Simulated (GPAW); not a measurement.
# 2H-WOS monolayer: simulated STM images

Wanted: filled- and empty-state images of 2H-WOS monolayer, with its work function.

Program: GPAW 26.7.0. Level of theory: GPAW, PAW setups; layer in a repeated cell with vacuum, relaxation of atoms and in-plane cell, in the first sound run; inputs show where later runs differ. Results are calculated unless marked as measured.

**1. Set-up**

The cell holds 3 atoms: 1 S, 1 W and 1 O. Cell: a = 3.053 Å, b = 3.053 Å, c = 17.022 Å, α = 90.0°, β = 90.0°, γ = 120.0°. Vacuum lies along c.

As a file:

```cif
data_structure
_symmetry_space_group_name_H-M 'P 1'
_symmetry_Int_Tables_number 1
_cell_length_a 3.0530
_cell_length_b 3.0530
_cell_length_c 17.0222
_cell_angle_alpha 90.000
_cell_angle_beta 90.000
_cell_angle_gamma 120.000
_cell_volume 137.40
loop_
_atom_site_label
_atom_site_type_symbol
_atom_site_fract_x
_atom_site_fract_y
_atom_site_fract_z
_atom_site_occupancy
S1 S 0.33333 0.66667 0.41123 1
W2 W 0.00000 0.00000 0.51769 1
O3 O 0.33333 0.66667 0.58877 1
```

**2. Relaxing the atoms**

Forces are removed first; all later runs use this geometry.

run.py

```python
import json
import numpy as np
from ase import Atoms
from ase.filters import FrechetCellFilter
from ase.optimize import BFGS
from gpaw import GPAW, PW

slab = Atoms(
    ['S', 'W', 'O'],
    positions=[
        [-0.00000, 1.76262, 7.00000],
        [0.00000, 0.00000, 8.81216],
        [-0.00000, 1.76262, 10.02220]],
    cell=[[3.05296, 0.0, 0.0], [-1.52648, 2.64394, 0.0], [0.0, 0.0, 17.0222]],
    pbc=[True, True, True])

slab.calc = GPAW(mode=PW(600), xc='PBE', kpts={'size': (12, 12, 1), 'gamma': True},
                 occupations={'name': 'fermi-dirac', 'width': 0.05}, nbands='160%',
                 convergence={'density': 1e-05}, maxiter=200,
                 symmetry={'tolerance': 1e-3}, txt='slab.txt')
result = {}
# The in-plane cell is free; stress needs a cell that repeats along all three vectors
path = []
opt = BFGS(FrechetCellFilter(slab, mask=[1, 1, 0, 0, 0, 1]), maxstep=0.2)
opt.attach(lambda: path.append((slab.get_potential_energy(), slab.positions.tolist(), slab.get_forces().tolist())))
result['relaxed'] = bool(opt.run(fmax=0.02, steps=45))
result['path'] = path
result['cell'] = slab.cell.tolist()
print('in-plane lattice', slab.cell.cellpar().round(4)[[0, 1, 5]])
energy = slab.get_potential_energy()
fermi = slab.calc.get_fermi_level()
v = slab.calc.get_electrostatic_potential().mean((0, 1)) - fermi
n = slab.calc.get_pseudo_density().mean((0, 1))
L = slab.cell[2, 2]
z = np.arange(len(v)) * L / len(v)
low, high = slab.positions[:, 2].min(), slab.positions[:, 2].max()
below, above = np.interp([low - 4.8, high + 4.8], z, v)
slopes = [np.interp(x, z, np.gradient(v, z)) for x in (low - 4.8, high + 4.8)]
eps = np.array([[slab.calc.get_eigenvalues(k, s) for k in range(len(slab.calc.get_ibz_k_points()))]
                for s in range(slab.calc.get_number_of_spins())]) - fermi
top, bottom = eps[eps < 0].max(), eps[eps > 0].min()
dipole = slab.get_dipole_moment()[2]
print(f'energy {energy:.4f} eV, Fermi level {fermi:.4f} eV, dipole {dipole:.5f} e A')
print(f'potential 4.8 A off the faces, from the Fermi level: lower {below:.4f} eV, upper {above:.4f} eV')
print(f'slope of the potential there: lower {slopes[0]:.5f}, upper {slopes[1]:.5f} eV/A')
print(f'nearest levels on the mesh: {top:.4f} and {bottom:.4f} eV')
print('magnetic moment', round(slab.get_magnetic_moment(), 3))
result.update(energy=energy, fermi=fermi, dipole=dipole, below=below, above=above, slopes=slopes, edges=[top, bottom],
              z=z.tolist(), v=v.tolist(), n=n.tolist(), positions=slab.positions.tolist(),
              forces=slab.get_forces(apply_constraint=False).tolist(), moments=slab.get_magnetic_moments().tolist())
json.dump(result, open('result.json', 'w'))
```

Run with:

```bash
$ OMP_NUM_THREADS=1 OPENBLAS_NUM_THREADS=1 python run.py
```

What it wrote:

```text
Step          Energy          fmax
BFGS:    0      -24.257583        3.103652
BFGS:    1      -24.478012        2.113389
BFGS:    2      -24.618915        1.371283
BFGS:    3      -24.648346        0.254862
BFGS:    4      -24.649180        0.079180
BFGS:    5      -24.649189        0.027457
BFGS:    6      -24.649428        0.024363
BFGS:    7      -24.649794        0.011821
in-plane lattice [  2.9902   2.9902 120.    ]
energy -24.6498 eV, Fermi level -0.0840 eV, dipole -0.09591 e A
potential 4.8 A off the faces, from the Fermi level: lower 4.5209 eV, upper 5.1276 eV
slope of the potential there: lower -0.13203, upper -0.13144 eV/A
nearest levels on the mesh: -0.8233 and 0.8494 eV
magnetic moment 0.0
```

Run time: 3.4 min. Hardware: 1 thread of Intel Xeon Platinum 8488C (Sapphire Rapids), shared host; peak memory 0.3 GiB.

Numbers from this step:

```
dipole along the normal                    : -0.09591 e·Å
levels nearest the Fermi level on the mesh : -0.8233, 0.8494 eV from the Fermi level
```

Electrostatic potential energy of an electron (without an applied field's), less the Fermi level, planar mean against z:

z (Å), electrostatic potential energy of an electron (without an applied field's), less the Fermi level, planar mean (eV) and a bar from the least value:
```
      0.0        4.8 #############################
      0.5        4.8 #############################
      1.0        4.7 #############################
      1.5        4.6 #############################
      2.0        4.6 #############################
      2.5        4.5 #############################
      3.0        4.4 #############################
      3.5        4.4 #############################
      4.0        4.3 #############################
      4.5        4.2 #############################
      5.0        4.1 #############################
      5.5        3.8 ############################
      6.0        2.4 ###########################
      6.5       -3.7 #####################
      7.0      -21.1 ####
      7.5      -13.2 ###########
      8.0       -9.0 ################
      8.5      -23.8 #
      9.0      -24.8 
      9.5      -11.1 ##############
     10.0      -11.3 #############
     10.5        2.2 ###########################
     11.0        5.1 ##############################
     11.5        5.5 ##############################
     12.0        5.5 ##############################
     12.5        5.4 ##############################
     13.0        5.4 ##############################
     13.5        5.3 ##############################
     14.0        5.2 ##############################
     14.5        5.2 ##############################
     15.0        5.1 ##############################
     15.5        5.0 ##############################
     16.0        5.0 #############################
     16.5        4.9 #############################
```

The pseudo valence density, planar mean by z:

| z (Å) | pseudo valence density, planar mean (e/Å³) |
| --- | --- |
| 4.0 | 1.5e-4 |
| 4.5 | 7.4e-4 |
| 5.0 | 0.00368 |
| 5.5 | 0.0188 |
| 6.0 | 0.0930 |
| 6.5 | 0.330 |
| 7.0 | 0.445 |
| 7.5 | 0.572 |
| 8.0 | 0.550 |
| 8.5 | 1.27 |
| 9.0 | 1.37 |
| 9.5 | 0.776 |
| 10.0 | 0.926 |
| 10.5 | 0.300 |
| 11.0 | 0.0429 |
| 11.5 | 0.00622 |
| 12.0 | 9.9e-4 |
| 12.5 | 1.7e-4 |
| 13.0 | 3.3e-5 |

The relaxation lowered the energy of the cell by 0.392 eV (energies extrapolated to zero smearing; the optimiser's log prints free energies). The largest force left on a free atom is 0.012 eV/Å.

**3. The slab's potential**

With the geometry fixed, the planar mean of the potential gives the vacuum level on each side.

This step: GPAW, PAW setups; slab in vacuum (GPAW 26.7.0).

The cell differs from the one that the last finished run ended in (c 17.022 → 16.813 Å).

run.py

```python
import json
import numpy as np
from ase import Atoms
from ase.dft.stm import STM
from gpaw import GPAW, PW

slab = Atoms(
    ['S', 'W', 'O'],
    positions=[
        [0.00000, 1.72636, 7.00000],
        [0.00000, 0.00000, 8.64129],
        [0.00000, 1.72636, 9.81273]],
    cell=[[2.99015, -0.0, 0.0], [-1.49508, 2.58955, 0.0], [0.0, 0.0, 16.8127]],
    pbc=[True, True, False])

slab.calc = GPAW(mode=PW(500), xc='PBE', kpts={'size': (12, 12, 1), 'gamma': True},
                 occupations={'name': 'fermi-dirac', 'width': 0.05}, nbands='160%',
                 convergence={'density': 1e-05}, maxiter=200,
                 poissonsolver={'dipolelayer': 'xy'},
                 symmetry={'tolerance': 1e-3}, txt='slab.txt')
result = {}
energy = slab.get_potential_energy()
fermi = slab.calc.get_fermi_level()
v = slab.calc.get_electrostatic_potential().mean((0, 1)) - fermi
n = slab.calc.get_pseudo_density().mean((0, 1))
L = slab.cell[2, 2]
z = np.arange(len(v)) * L / len(v)
low, high = slab.positions[:, 2].min(), slab.positions[:, 2].max()
below, above = np.interp([low - 4.8, high + 4.8], z, v)
slopes = [np.interp(x, z, np.gradient(v, z)) for x in (low - 4.8, high + 4.8)]
eps = np.array([[slab.calc.get_eigenvalues(k, s) for k in range(len(slab.calc.get_ibz_k_points()))]
                for s in range(slab.calc.get_number_of_spins())]) - fermi
top, bottom = eps[eps < 0].max(), eps[eps > 0].min()
dipole = slab.get_dipole_moment()[2]
print(f'energy {energy:.4f} eV, Fermi level {fermi:.4f} eV, dipole {dipole:.5f} e A')
print(f'potential 4.8 A off the faces, from the Fermi level: lower {below:.4f} eV, upper {above:.4f} eV')
print(f'slope of the potential there: lower {slopes[0]:.5f}, upper {slopes[1]:.5f} eV/A')
print(f'nearest levels on the mesh: {top:.4f} and {bottom:.4f} eV')
print('magnetic moment', round(slab.get_magnetic_moment(), 3))
result.update(energy=energy, fermi=fermi, dipole=dipole, below=below, above=above, slopes=slopes, edges=[top, bottom],
              z=z.tolist(), v=v.tolist(), n=n.tolist(), positions=slab.positions.tolist(),
              forces=slab.get_forces(apply_constraint=False).tolist(), moments=slab.get_magnetic_moments().tolist())

# Images need the states of the whole zone, up to time reversal
slab.calc = slab.calc.fixed_density(symmetry={'point_group': False}, txt='states.txt', nbands='250%',
                                    convergence={'bands': 'CBM+1.8'})
stm = STM(slab)
result['stm'] = []
for bias in [-2.0, -1.0, 1.5]:
    height = high + 3.0
    current = stm.get_averaged_current(bias, height)
    x, y, h = stm.scan(bias, current)
    i, f = divmod(height / L * stm.ldos.shape[2], 1)
    I = abs((1 - f) * stm.ldos[:, :, int(i)] + f * stm.ldos[:, :, int(i) + 1])
    print(f'bias {bias} V: mean current at 3.0 A {current:.4e}, corrugation {np.ptp(h):.4f} A')
    result['stm'].append(dict(bias=bias, current=current, h=(h - high).tolist(), I=I.tolist()))
json.dump(result, open('result.json', 'w'))
```

What it wrote:

```text
energy -24.2991 eV, Fermi level -0.0413 eV, dipole -0.07134 e A
potential 4.8 A off the faces, from the Fermi level: lower 4.0163 eV, upper 5.6857 eV
slope of the potential there: lower -0.00017, upper 0.00079 eV/A
nearest levels on the mesh: -0.8181 and 0.8438 eV
magnetic moment 0.0
bias -2.0 V: mean current at 3.0 A 5.9983e-06, corrugation 0.2760 A
bias -1.0 V: mean current at 3.0 A 3.1938e-06, corrugation 0.2214 A
bias 1.5 V: mean current at 3.0 A 1.0765e-05, corrugation 0.2141 A
```

The job ended after 91 s (1 thread; peak memory 0.42 GiB).

This step gave:

```
dipole along the normal                    : -0.07134 e·Å
levels nearest the Fermi level on the mesh : -0.8181, 0.8438 eV from the Fermi level
upper work function                        : 5.686 eV
lower work function                        : 4.016 eV
corrugation -2                             : 0.2760 Å
corrugation -1                             : 0.2214 Å
corrugation 1.5                            : 0.2141 Å
upper ionisation energy                    : 6.504 eV
```

Electrostatic potential energy of an electron (without an applied field's), less the Fermi level, planar mean against z:

| z (Å) | electrostatic potential energy of an electron (without an applied field's), less the Fermi level, planar mean (eV) |
| --- | --- |
| 0 | 4.85 |
| 1 | 4.02 |
| 2 | 4.02 |
| 3 | 4.02 |
| 4 | 4.01 |
| 5 | 3.91 |
| 6 | 1.57 |
| 7 | -23.2 |
| 8 | -11.7 |
| 9 | -20.8 |
| 10 | -7.48 |
| 11 | 5.36 |
| 12 | 5.67 |
| 13 | 5.68 |
| 14 | 5.69 |
| 15 | 5.69 |
| 16 | 5.69 |

Pseudo valence density, planar mean against z:

| z (Å) | pseudo valence density, planar mean (e/Å³) |
| --- | --- |
| 0.00 | 0 |
| 0.37 | 0 |
| 0.93 | 0 |
| 1.31 | 0 |
| 1.87 | 0 |
| 2.24 | 0 |
| 2.62 | 4.2e-6 |
| 3.18 | 2.1e-5 |
| 3.55 | 6.3e-5 |
| 4.11 | 3.4e-4 |
| 4.48 | 0.00108 |
| 4.86 | 0.00350 |
| 5.42 | 0.0213 |
| 5.79 | 0.0703 |
| 6.35 | 0.318 |
| 6.73 | 0.464 |
| 7.10 | 0.479 |
| 7.66 | 0.544 |
| 8.03 | 0.631 |
| 8.59 | 1.69 |
| 8.97 | 1.16 |
| 9.53 | 0.854 |
| 9.90 | 0.928 |
| 10.27 | 0.411 |
| 10.83 | 0.0474 |
| 11.21 | 0.0112 |
| 11.77 | 0.00141 |
| 12.14 | 3.6e-4 |
| 12.52 | 9.7e-5 |
| 13.08 | 1.5e-5 |
| 13.45 | 6.2e-6 |
| 14.01 | 1.7e-6 |
| 14.38 | 0 |
| 14.76 | 0 |
| 15.32 | 0 |
| 15.69 | 0 |
| 16.25 | 0 |
| 16.63 | 0 |

Tip height over the top atom over a1 and a2. Sample bias -2 V, constant current at the mean current 3.0 Å over the top atom.

Ten even steps from '_' (2.85 Å) to '@' (3.13 Å):
```
__..--++****########****++--..__
::--++**##############**++--::..
--++**################**++------
==**######%%@@%%######**==------
==**####%%@@@@%%####**==--------
**######@@@@@@######**==------==
########%%%%########**========**
##################**++==--==++**
################**++--::::--++**
****######******++--......--++**
==********========::....::======
==++++++==----==--::..::--==----
--------------====----====------
::..::--------==++++++==--------
____..------==********==------..
____::--====**######**====--::__
```
Columns: a1 from 0 to 0.938; rows upwards: a2 from 0 to 0.938.

[end of part 1 of 2]

[Logs are printed without paths, hosts, clocks, repeated set-up lines and the standing remarks that a program may print on its own settings, such as how far it seeks lower states.]

[Hosts, paths, dates, database ids (printed as entryN), source tags and the programs' standing remarks are cut or masked in the printed files.]
